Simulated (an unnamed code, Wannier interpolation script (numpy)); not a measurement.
**honeycomb GaSb sheet capped with I on both sides: intrinsic spin Hall effect**

Aim: the intrinsic spin Hall conductivity of honeycomb GaSb sheet capped with I on both sides and its change with filling.

Program: the unnamed code. Level of theory: PBE, plane waves, spinors with spin–orbit coupling; Wannier interpolation. Results are calculated unless marked as measured.

## (1) The structure

The cell holds 4 atoms: 1 Ga, 1 Sb and 2 I. Cell: a = 4.620 Å, b = 4.620 Å, c = 18.990 Å, α = 90.0°, β = 90.0°, γ = 120.0°. own sheet built from covalent radii, 13 A of vacuum; start for a relaxation. Vacuum lies along c.

 

## (2) Coarse relaxation

The built sheet is only a guess, so atoms and in-plane cell are relaxed first, cheaply: no spin–orbit coupling and a coarse mesh. The height of the cell is held.

input.yaml reads:

```yaml
crystal:
  lattice:
    - [4.619559, 0.0, 0.0]
    - [-2.309779, 4.000655, 0.0]
    - [0.0, 0.0, 18.99]
  atoms:
    - { symbol: Ga, position: [0.33333333, 0.66666667, 0.51803581] }
    - { symbol: Sb, position: [0.66666667, 0.33333333, 0.48644023] }
    - { symbol: I, position: [0.33333333, 0.66666667, 0.65547657] }
    - { symbol: I, position: [0.66666667, 0.33333333, 0.34004739] }
kpoints:
  mp_grid: { grid: [4, 4, 1] }
scf:
  occupations: { method: fermi_dirac, width: 0.05 }
  max_iter: 100
hamiltonian:
  xc: pbe
relax:
  adjacent_minimum: "off"
  f_tol: 0.05
  max_steps: 40
  cell: { fix: [c, alpha, beta] }
```

On the command line:

```bash
$ dft run input.yaml --threads 4 --pin off --max-ram 10240MiB --backend cpu --events-out ev --progress --plain --runs-dir out
```

Numbers of over 12 decimals in the logs are rounded to 6 here.

The program printed:

```text
Engine: dft, aarch64-unknown-linux-gnu
Pseudopotentials: kind: paw
Pseudopotential: Ga, paw, valence charge 13, recommended cutoff 420 eV (normal), Ga.paw
Pseudopotential: Sb, paw, valence charge 15, recommended cutoff 420 eV (normal), Sb.paw
Pseudopotential: I, paw, valence charge 17, recommended cutoff 420 eV (normal), I.paw
Functional definition: PBE
  parameter kappa = 0.804
[...]
cell:  # Å, volume = 350.8760 Å³
    - [4.619011, -2.886409206256301e-7, 0]
    - [-2.309505, 4.000181, 0]
    - [0, 0, 18.99]
  atoms:
    - { symbol: Ga, position: [0.333333, 0.666667, 0.520748] }
    - { symbol: Sb, position: [0.666667, 0.333333, 0.484053] }
    - { symbol: I, position: [0.333333, 0.666667, 0.655596] }
    - { symbol: I, position: [0.666667, 0.333333, 0.339603] }
[key lines of the parts left out:]
SCF converged after 6 iterations
Free energy (F): -25294.247498 eV
Fermi energy:    -0.847046 eV
P = ⅓ Tr σ = -0.0147 GPa (-0.147 kbar)
```

Elapsed: 13 s, on 4 threads of Arm Neoverse N1, shared host; peak memory 0.62 GiB.

The steps of the relaxation:

| step | energy less that of the first step (eV) | largest force component (eV/Å) | pressure (GPa) | volume (Å³) |
| --- | --- | --- | --- | --- |
| 1 | 0.0000 | 0.4819 | -0.14 | 350.96 |
| 2 | -0.0014 | 0.2546 | -0.21 | 349.83 |
| 3 | -0.0156 | 0.3427 | 0.18 | 351.33 |
| 4 | -0.0226 | 0.0236 | -0.01 | 350.88 |
| 5* | -0.0226 | 0.0238 | -0.01 | 350.88 |

Relaxation steps marked * repeat the geometry before them on a plane-wave basis chosen anew for their cell, so energy and pressure can jump there.

Forces are held to the 6 operations that the run works with; a distortion that breaks them can't arise in this run.

| cell as run | before | after | change |
| --- | --- | --- | --- |
| a (Å) | 4.620 | 4.619 | -0.0 % |
| b (Å) | 4.620 | 4.619 | -0.0 % |

The atoms that moved most (Å, along periodic axes as changes of fractional coordinates times the final cell, across vacuum about the mean position):

| atom | dx | dy | dz | length |
| --- | --- | --- | --- | --- |
| Ga1 | 0.000 | 0.000 | 0.052 | 0.052 |
| Sb2 | 0.000 | 0.000 | -0.045 | 0.045 |
| I4 | 0.000 | 0.000 | -0.008 | 0.008 |

The relaxed structure:

```cif
data_structure
_symmetry_space_group_name_H-M 'P 1'
_symmetry_Int_Tables_number 1
_cell_length_a 4.6190
_cell_length_b 4.6190
_cell_length_c 18.9900
_cell_angle_alpha 90.000
_cell_angle_beta 90.000
_cell_angle_gamma 120.000
_cell_volume 350.88
loop_
_atom_site_label
_atom_site_type_symbol
_atom_site_fract_x
_atom_site_fract_y
_atom_site_fract_z
_atom_site_occupancy
Ga1 Ga 0.33333 0.66667 0.52075 1
Sb2 Sb 0.66667 0.33333 0.48405 1
I3 I 0.33333 0.66667 0.65560 1
I4 I 0.66667 0.33333 0.33960 1
```

## (3) Relaxation

A finer mesh and a tighter force limit carry the relaxation on; a new start also renews the basis for the changed cell.

input.yaml reads:

```yaml
crystal:
  lattice:
    - [4.6190112242, -2.886e-07, 0.0]
    - [-2.3095053621, 4.0001812049, 0.0]
    - [0.0, 0.0, 18.99]
  atoms:
    - { symbol: Ga, position: [0.3333333333, 0.6666666667, 0.5207482534] }
    - { symbol: Sb, position: [0.6666666667, 0.3333333333, 0.4840531977] }
    - { symbol: I, position: [0.3333333333, 0.6666666667, 0.6555959809] }
    - { symbol: I, position: [0.6666666667, 0.3333333333, 0.339602568] }
kpoints:
  mp_grid: { grid: [6, 6, 1] }
scf:
  occupations: { method: fermi_dirac, width: 0.05 }
  max_iter: 100
hamiltonian:
  xc: pbe
relax:
  adjacent_minimum: "off"
  f_tol: 0.01
  max_steps: 60
  cell: { fix: [c, alpha, beta] }
```

The program printed:

```text
[...]
Crystal: 4 atoms, lattice volume = 350.876 Å³
Basis set: ecut = 420 eV, 6945 PW (Γ), exchange–correlation on 64×64×256 points (8 copies of the dense FFT grid, shifted against one another)
Bands: 38, of which v1, the nominal top of the filled ones, is band 31 counted from 1 (30 counted from 0)
Symmetry: 6 space group operations
[...]
k-points: 7 of 36 (time reversal used)
[...]
--- Relaxed structure (6 steps of the walk, 5 accepted, 1 SCFs on fresh bases) ---
[...]
cell:  # Å, volume = 345.0548 Å³
    - [4.580535, -2.862332380730016e-7, 0]
    - [-2.290267, 3.966860, 0]
    - [0, 0, 18.99]
  atoms:
    - { symbol: Ga, position: [0.333333, 0.666667, 0.521995] }
    - { symbol: Sb, position: [0.666667, 0.333333, 0.482983] }
    - { symbol: I, position: [0.333333, 0.666667, 0.656224] }
    - { symbol: I, position: [0.666667, 0.333333, 0.338799] }
[key lines of the parts left out:]
SCF converged after 6 iterations
Free energy (F): -25294.305561 eV
Fermi energy:    -0.713029 eV
P = ⅓ Tr σ = -0.0018 GPa (-0.018 kbar)
```

Elapsed: 25 s, on 4 threads; peak memory 0.69 GiB.

Relaxation path:

| step | energy less that of the first step (eV) | largest force component (eV/Å) | pressure (GPa) | volume (Å³) |
| --- | --- | --- | --- | --- |
| 1 | 0.0000 | 0.1332 | -0.10 | 350.88 |
| 2 | 0.0038 | 0.1676 | -0.17 | 346.18 |
| 3 | -0.0022 | 0.1864 | 0.02 | 347.59 |
| 4 | -0.0046 | 0.0306 | -0.03 | 346.31 |
| 5 | -0.0048 | 0.0358 | -0.03 | 345.40 |
| 6 | -0.0049 | 0.0010 | 0.00 | 345.05 |
| 7* | -0.0045 | 0.0010 | 0.00 | 345.05 |

Relaxation steps marked * repeat the geometry before them on a plane-wave basis chosen anew for their cell, so energy and pressure can jump there. Relaxation step 2 was tried and not accepted.

Forces are held to the 6 operations that the run works with; a distortion that breaks them can't arise in this run.

| cell as run | before | after | change |
| --- | --- | --- | --- |
| a (Å) | 4.619 | 4.581 | -0.8 % |
| b (Å) | 4.619 | 4.581 | -0.8 % |

The atoms that moved most (Å, along periodic axes as changes of fractional coordinates times the final cell, across vacuum about the mean position):

| atom | dx | dy | dz | length |
| --- | --- | --- | --- | --- |
| Ga1 | 0.000 | 0.000 | 0.024 | 0.024 |
| Sb2 | 0.000 | 0.000 | -0.020 | 0.020 |
| I4 | 0.000 | 0.000 | -0.015 | 0.015 |
| I3 | 0.000 | 0.000 | 0.012 | 0.012 |

## (4) Self-consistent run

A spin Hall current needs spin–orbit coupling here, so the states are spinors from the start. The run fixes the density and the energy scale for the windows of the Wannier step. A path through the zone is solved too, as a test for the model.

input.yaml reads:

```yaml
crystal:
  lattice:
    - [4.5805352037, -2.862e-07, 0.0]
    - [-2.290267354, 3.9668599924, 0.0]
    - [0.0, 0.0, 18.99]
  atoms:
    - { symbol: Ga, position: [0.3333333333, 0.6666666667, 0.5219950065] }
    - { symbol: Sb, position: [0.6666666667, 0.3333333333, 0.4829827497] }
    - { symbol: I, position: [0.3333333333, 0.6666666667, 0.6562237353] }
    - { symbol: I, position: [0.6666666667, 0.3333333333, 0.3387985084] }
kpoints:
  mp_grid: { grid: [5, 5, 1] }
  band_path:
    path:
      - [0.0, 0.0, 0.0]
      - [0.5, 0.0, 0.0]
      - [0.3333333333, 0.3333333333, 0.0]
      - [0.0, 0.0, 0.0]
    npoints: 15
scf:
  occupations: { method: fermi_dirac, width: 0.05 }
  n_extra_bands: 12
  max_iter: 120
hamiltonian:
  xc: pbe
magnetization:
  noncollinear: true
  spin_orbit: true
output:
  write_bands: true
  eigenvalues: true
checkpoint:
  write: ck
```

The program printed:

```text
[...]
non-collinear run that drives no moment, with spin-orbit: no starting moment large enough to seed its density (crystal.atoms[].spin), no starting occupations that ask for one, no magnetisation constraint and no magnetic field, so the semilocal B_xc is pinned to zero
Crystal: 4 atoms, lattice volume = 345.055 Å³
Basis set: ecut = 420 eV, 6789 PW (Γ)
Bands: 74, of which v1, the nominal top of the filled ones, is band 62 counted from 1 (61 counted from 0)
Symmetry: 6 space group operations + 6 with time reversal
[...]
k-points: 5 of 25 (time reversal used)
Projection manifold: j_resolved (fully-relativistic pseudo-atomic orbitals)
[...]
SCF iter   1: F=—  HF=-25303.104403 eV  |F-HF|=—  |Δ(HF+E_count)|=         —  Δρ=1.33e-2  dr2=9.43e-1  dr2_m=0.00e0 (ungated)  ethr=1.56e-3  |M|=0.00e0 ∫|m|=0.00e0 μB  |m|>n=0.0e0 m-floor=0.0e0 τ_xc=0.0e0  β_m=1.00  ⟨swp⟩=1.8  Hψ=2515  notcnv=0
[...]
spin=Noncollinear: LDOS preconditioning applied to the charge; magnetization (m_x, m_y, m_z) channels mix plain (no charge-response kernel on spin).
SCF iter   2: F=—  HF=-25303.216450 eV  |F-HF|=—  |Δ(HF+E_count)|=   1.12e-1  Δρ=9.06e-3  dr2=1.77e0  dr2_m=0.00e0 (ungated)  ethr=1.52e-3  |M|=0.00e0 ∫|m|=0.00e0 μB  |m|>n=0.0e0 m-floor=0.0e0 τ_xc=0.0e0  β_m=0.79  ⟨swp⟩=4.0  Hψ=1117  notcnv=0  defer=32
[...]
SCF iter   9: F=-25302.907930 eV  HF=-25302.907930 eV  |F-HF|=2.86e-9  |Δ(HF+E_count)|=   1.40e-7  Δρ=1.37e-6  dr2=4.46e-9  dr2_m=0.00e0 (ungated)  ethr=1.28e-10  |M|=0.00e0 ∫|m|=0.00e0 μB  |m|>n=0.0e0 m-floor=0.0e0 τ_xc=0.0e0  ⟨swp⟩=2.6  Hψ=996  notcnv=0
SCF 1 converged in 9 iterations: F = -25302.907930 eV  dr2 = 4.46e-9
[...]
NSCF: frozen V_eff on 46 k-points
SCF converged after 9 iterations
Magnetization: |M| = 0.0000 μB,  M = (+0.0000, +0.0000, +0.0000) μB
Absolute magnetization: 0.0000 μB (∫|m|)
  site 0: m = (+0.0000, +0.0000, +0.0000) μB, |m| = 0.0000 μB  (R = 1.05 Å)
  site 1: m = (+0.0000, +0.0000, +0.0000) μB, |m| = 0.0000 μB  (R = 1.13 Å)
  site 2: m = (+0.0000, +0.0000, +0.0000) μB, |m| = 0.0000 μB  (R = 1.05 Å)
  site 3: m = (+0.0000, +0.0000, +0.0000) μB, |m| = 0.0000 μB  (R = 1.13 Å)
Free energy (F): -25302.907930 eV
[...]
Internal energy: -25302.906478 eV  (E = F + TS)
E sigma→0 (E₀):  -25302.907204 eV
Entropy (-TS):   -0.001452 eV (-0.363 meV/atom)
Fermi energy:    -0.573849 eV
[...]
--- Band table (eV; the first three rows and the last of 5) ---
  k-point 0: bands = [... 58 lower, -0.9750, -0.9750, -0.8190, -0.8190, -0.4062, -0.4062, 0.8608, 0.8608, ... 8 higher]
  k-point 1: bands = [... 58 lower, -1.4633, -1.4610, -0.8530, -0.8394, 0.6276, 0.6346, 1.0674, 1.1144, ... 8 higher]
  k-point 2: bands = [... 58 lower, -1.7535, -1.7514, -1.1089, -1.1048, 0.5433, 0.5517, 1.2925, 1.3044, ... 8 higher]
  k-point 4: bands = [... 58 lower, -2.0137, -1.9553, -1.5891, -1.5514, 1.2173, 1.3181, 1.9286, 2.1373, ... 8 higher]
```

It took 2 min on 4 threads; peak memory 2.2 GiB; 8 min of CPU time.

The column dr2 measures how far the density is from self-consistency, as an energy; F and HF (Harris–Foulkes) agree once it is small.

This step gave:

- Fermi energy: -0.5738 eV
- gap, the smaller of mesh and path: 0.265 eV

The run, held to time reversal, converged; its Fermi energy lies at -0.57 eV on this program's zero.

## (5) Topological invariants

The run restarts from the converged density, follows the filled states over planes of the zone, and reads parities where the symmetry of the state allows it.

input.yaml, the sections that differ from step 4:

```yaml
kpoints:
  mp_grid: { grid: [5, 5, 1] }
checkpoint:
  read: ck
output:
  topological_invariants: true
# crystal, scf, hamiltonian, magnetization: as in step 4
```

The program printed:

```text
[...]
Crystal: 4 atoms, lattice volume = 345.055 Å³
Basis set: ecut = 420 eV, 6789 PW (Γ)
Bands: 74, of which v1, the nominal top of the filled ones, is band 62 counted from 1 (61 counted from 0)
Symmetry: 6 space group operations + 6 with time reversal
[...]
k-points: 5 of 25 (time reversal used)
[...]
--- Topological invariants of the lowest 62 bands, as many as the electrons (of this functional, at the state reached) ---
  two sampled axes: the sheet's index is ν = 1
  bands 62 and 63 are separated throughout the plane, as estimated from the states at the SCF's k-points
  smallest direct gap kept (no minimum is searched for): 0.3707 eV, known to 1.1e-3 eV, at k = (0.0250, 0.9750, 0.0000) in reciprocal vectors
  plane       ν
  k3 = 0      1
[key lines of the parts left out:]
Converged-ψ floor refinement (derivative, response, wavefunction or occupation consumer): ⟨swp⟩=9.0  Hψ=2810  notcnv=0
SCF converged after 3 iterations
Magnetization: |M| = 0.0000 μB,  M = (+0.0000, +0.0000, +0.0000) μB
Free energy (F): -25302.907930 eV
Fermi energy:    -0.573851 eV
```

Wall time 100 s (4 threads); peak memory 2 GiB.

Planes of the zone:

| normal | place | result |
| --- | --- | --- |
| b3 | centre | ν = 1 |

The Z₂ index is 1: the filled bands are those of a quantum spin Hall system, with protected edge states across the direct gap.

## (6) The Wannier set

The dense sums are done on a tight-binding model made from this coarse mesh. The frozen window covers the Fermi energy, where the model has to be best; the outer window reaches high to give the trial orbitals states to project on.

Trial orbitals: Ga 4s, Ga 4p, Sb 5s, Sb 5p, I 5s and I 5p (32 spinor functions). The windows are counted from -0.54 eV, midway between the highest filled and the lowest empty state of the run before: outer to 10.8 eV above it, frozen to 3.1 eV.

input.yaml, as its differences from that of step 5:

```diff
@@ -24,2 +24,12 @@
 output:
-  topological_invariants: true
+  wannier:
+    kmesh: [4, 4, 1]
+    projections:
+      - { species: Ga, l: s, shell: 4 }
+      - { species: Ga, l: p, shell: 4 }
+      - { species: Sb, l: s, shell: 5 }
+      - { species: Sb, l: p, shell: 5 }
+      - { species: I, l: s, shell: 5 }
+      - { species: I, l: p, shell: 5 }
+    seedname: w
+    disentanglement: { window: [-13.36, 10.3], frozen_window: [-13.36, 2.59] }
```

The program printed:

```text
[...]
Crystal: 4 atoms, lattice volume = 345.055 Å³
Basis set: ecut = 420 eV, 6789 PW (Γ)
Bands: 74, of which v1, the nominal top of the filled ones, is band 62 counted from 1 (61 counted from 0)
Symmetry: 6 space group operations + 6 with time reversal
[...]
k-points: 5 of 25 (time reversal used)
Projection manifold: j_resolved (fully-relativistic pseudo-atomic orbitals)
[...]
SCF iter   3: F=-25302.907930 eV  HF=-25302.907930 eV  |F-HF|=6.69e-9  |Δ(HF+E_count)|=   5.66e-9  Δρ=1.29e-6  dr2=1.23e-8  dr2_m=0.00e0 (ungated)  ethr=6.64e-11  |M|=0.00e0 ∫|m|=0.00e0 μB  |m|>n=0.0e0 m-floor=0.0e0 τ_xc=0.0e0  ⟨swp⟩=1.0  Hψ=763  notcnv=0
SCF 1 converged in 3 iterations: F = -25302.907930 eV  dr2 = 1.23e-8
[...]
WARN: eigensolver did not converge (k=0): 4 band(s) unlocked after 20 sweeps at ethr=1.69e-12 eV (storage-precision floor; scheduled 1.00e-12 eV) (lowest unlocked band 70, counted from 0; max residual 5.84e-4 eV among the unlocked bands, 5.84e-4 eV over every band; other slots of this pass that fall short are told together in one closing line; warning suppressed until the next SCF loop or pass starts)
WARN: eigensolver did not converge in 6 slots of this pass, the one above among them; of largest residual over every band (k=2): 6 band(s) unlocked (lowest unlocked band 68, counted from 0; max residual 6.58e-2 eV among the unlocked bands, 6.58e-2 eV over every band); of lowest unlocked band (k=1): band 68
the Wannier pass solved 6 of the 16 points of its mesh, and has the states at the others by symmetry: states obtained by the crystal's operations at points that were solved too leave a residual of 3.08e-13 eV (read by the count's bands and the next), within 6.67e-6 eV
[...]
SCF converged after 3 iterations
Magnetization: |M| = 0.0000 μB,  M = (+0.0000, +0.0000, +0.0000) μB
Absolute magnetization: 0.0000 μB (∫|m|)
  site 0: m = (+0.0000, +0.0000, +0.0000) μB, |m| = 0.0000 μB  (R = 1.05 Å)
  site 1: m = (+0.0000, +0.0000, +0.0000) μB, |m| = 0.0000 μB  (R = 1.13 Å)
  site 2: m = (+0.0000, +0.0000, +0.0000) μB, |m| = 0.0000 μB  (R = 1.05 Å)
  site 3: m = (+0.0000, +0.0000, +0.0000) μB, |m| = 0.0000 μB  (R = 1.13 Å)
Free energy (F): -25302.907930 eV
[...]
Internal energy: -25302.906478 eV  (E = F + TS)
E sigma→0 (E₀):  -25302.907204 eV
Entropy (-TS):   -0.001452 eV (-0.363 meV/atom)
Fermi energy:    -0.573851 eV
[...]
--- Band table (eV; the first three rows and the last of 5) ---
  k-point 0: bands = [... 58 lower, -0.9750, -0.9750, -0.8190, -0.8190, -0.4062, -0.4062, 0.8608, 0.8608, ... 8 higher]
  k-point 1: bands = [... 58 lower, -1.4633, -1.4610, -0.8530, -0.8394, 0.6275, 0.6346, 1.0674, 1.1144, ... 8 higher]
  k-point 2: bands = [... 58 lower, -1.7535, -1.7514, -1.1089, -1.1048, 0.5433, 0.5517, 1.2925, 1.3044, ... 8 higher]
  k-point 4: bands = [... 58 lower, -2.0137, -1.9553, -1.5891, -1.5514, 1.2173, 1.3181, 1.9286, 2.1373, ... 8 higher]
```

It took 2.6 min on 4 threads; peak memory 2.3 GiB.

The run warns that some states missed the solver's threshold; the test on the path below shows whether that reached the model.

The run wrote the overlaps, projections and energies for the next step.

(Continued in part 2 of 2.)

[Logs and program files are shortened in this print: banners, set-up blocks, solver, clock and traceback lines can be left out without a mark of their own.]

[Logs are printed without paths, hosts, clocks, repeated set-up lines and the standing remarks that a program may print on its own settings, such as how far it seeks lower states.]

[Hosts, paths, dates, database ids (printed as entryN), source tags and the programs' standing remarks are cut or masked in the printed files.]

[Where a cell is said to come from a database of computed structures, the database is the Materials Project.]

[Lattice constants of own cells that a recipe calls measured were typed without a cited source.]
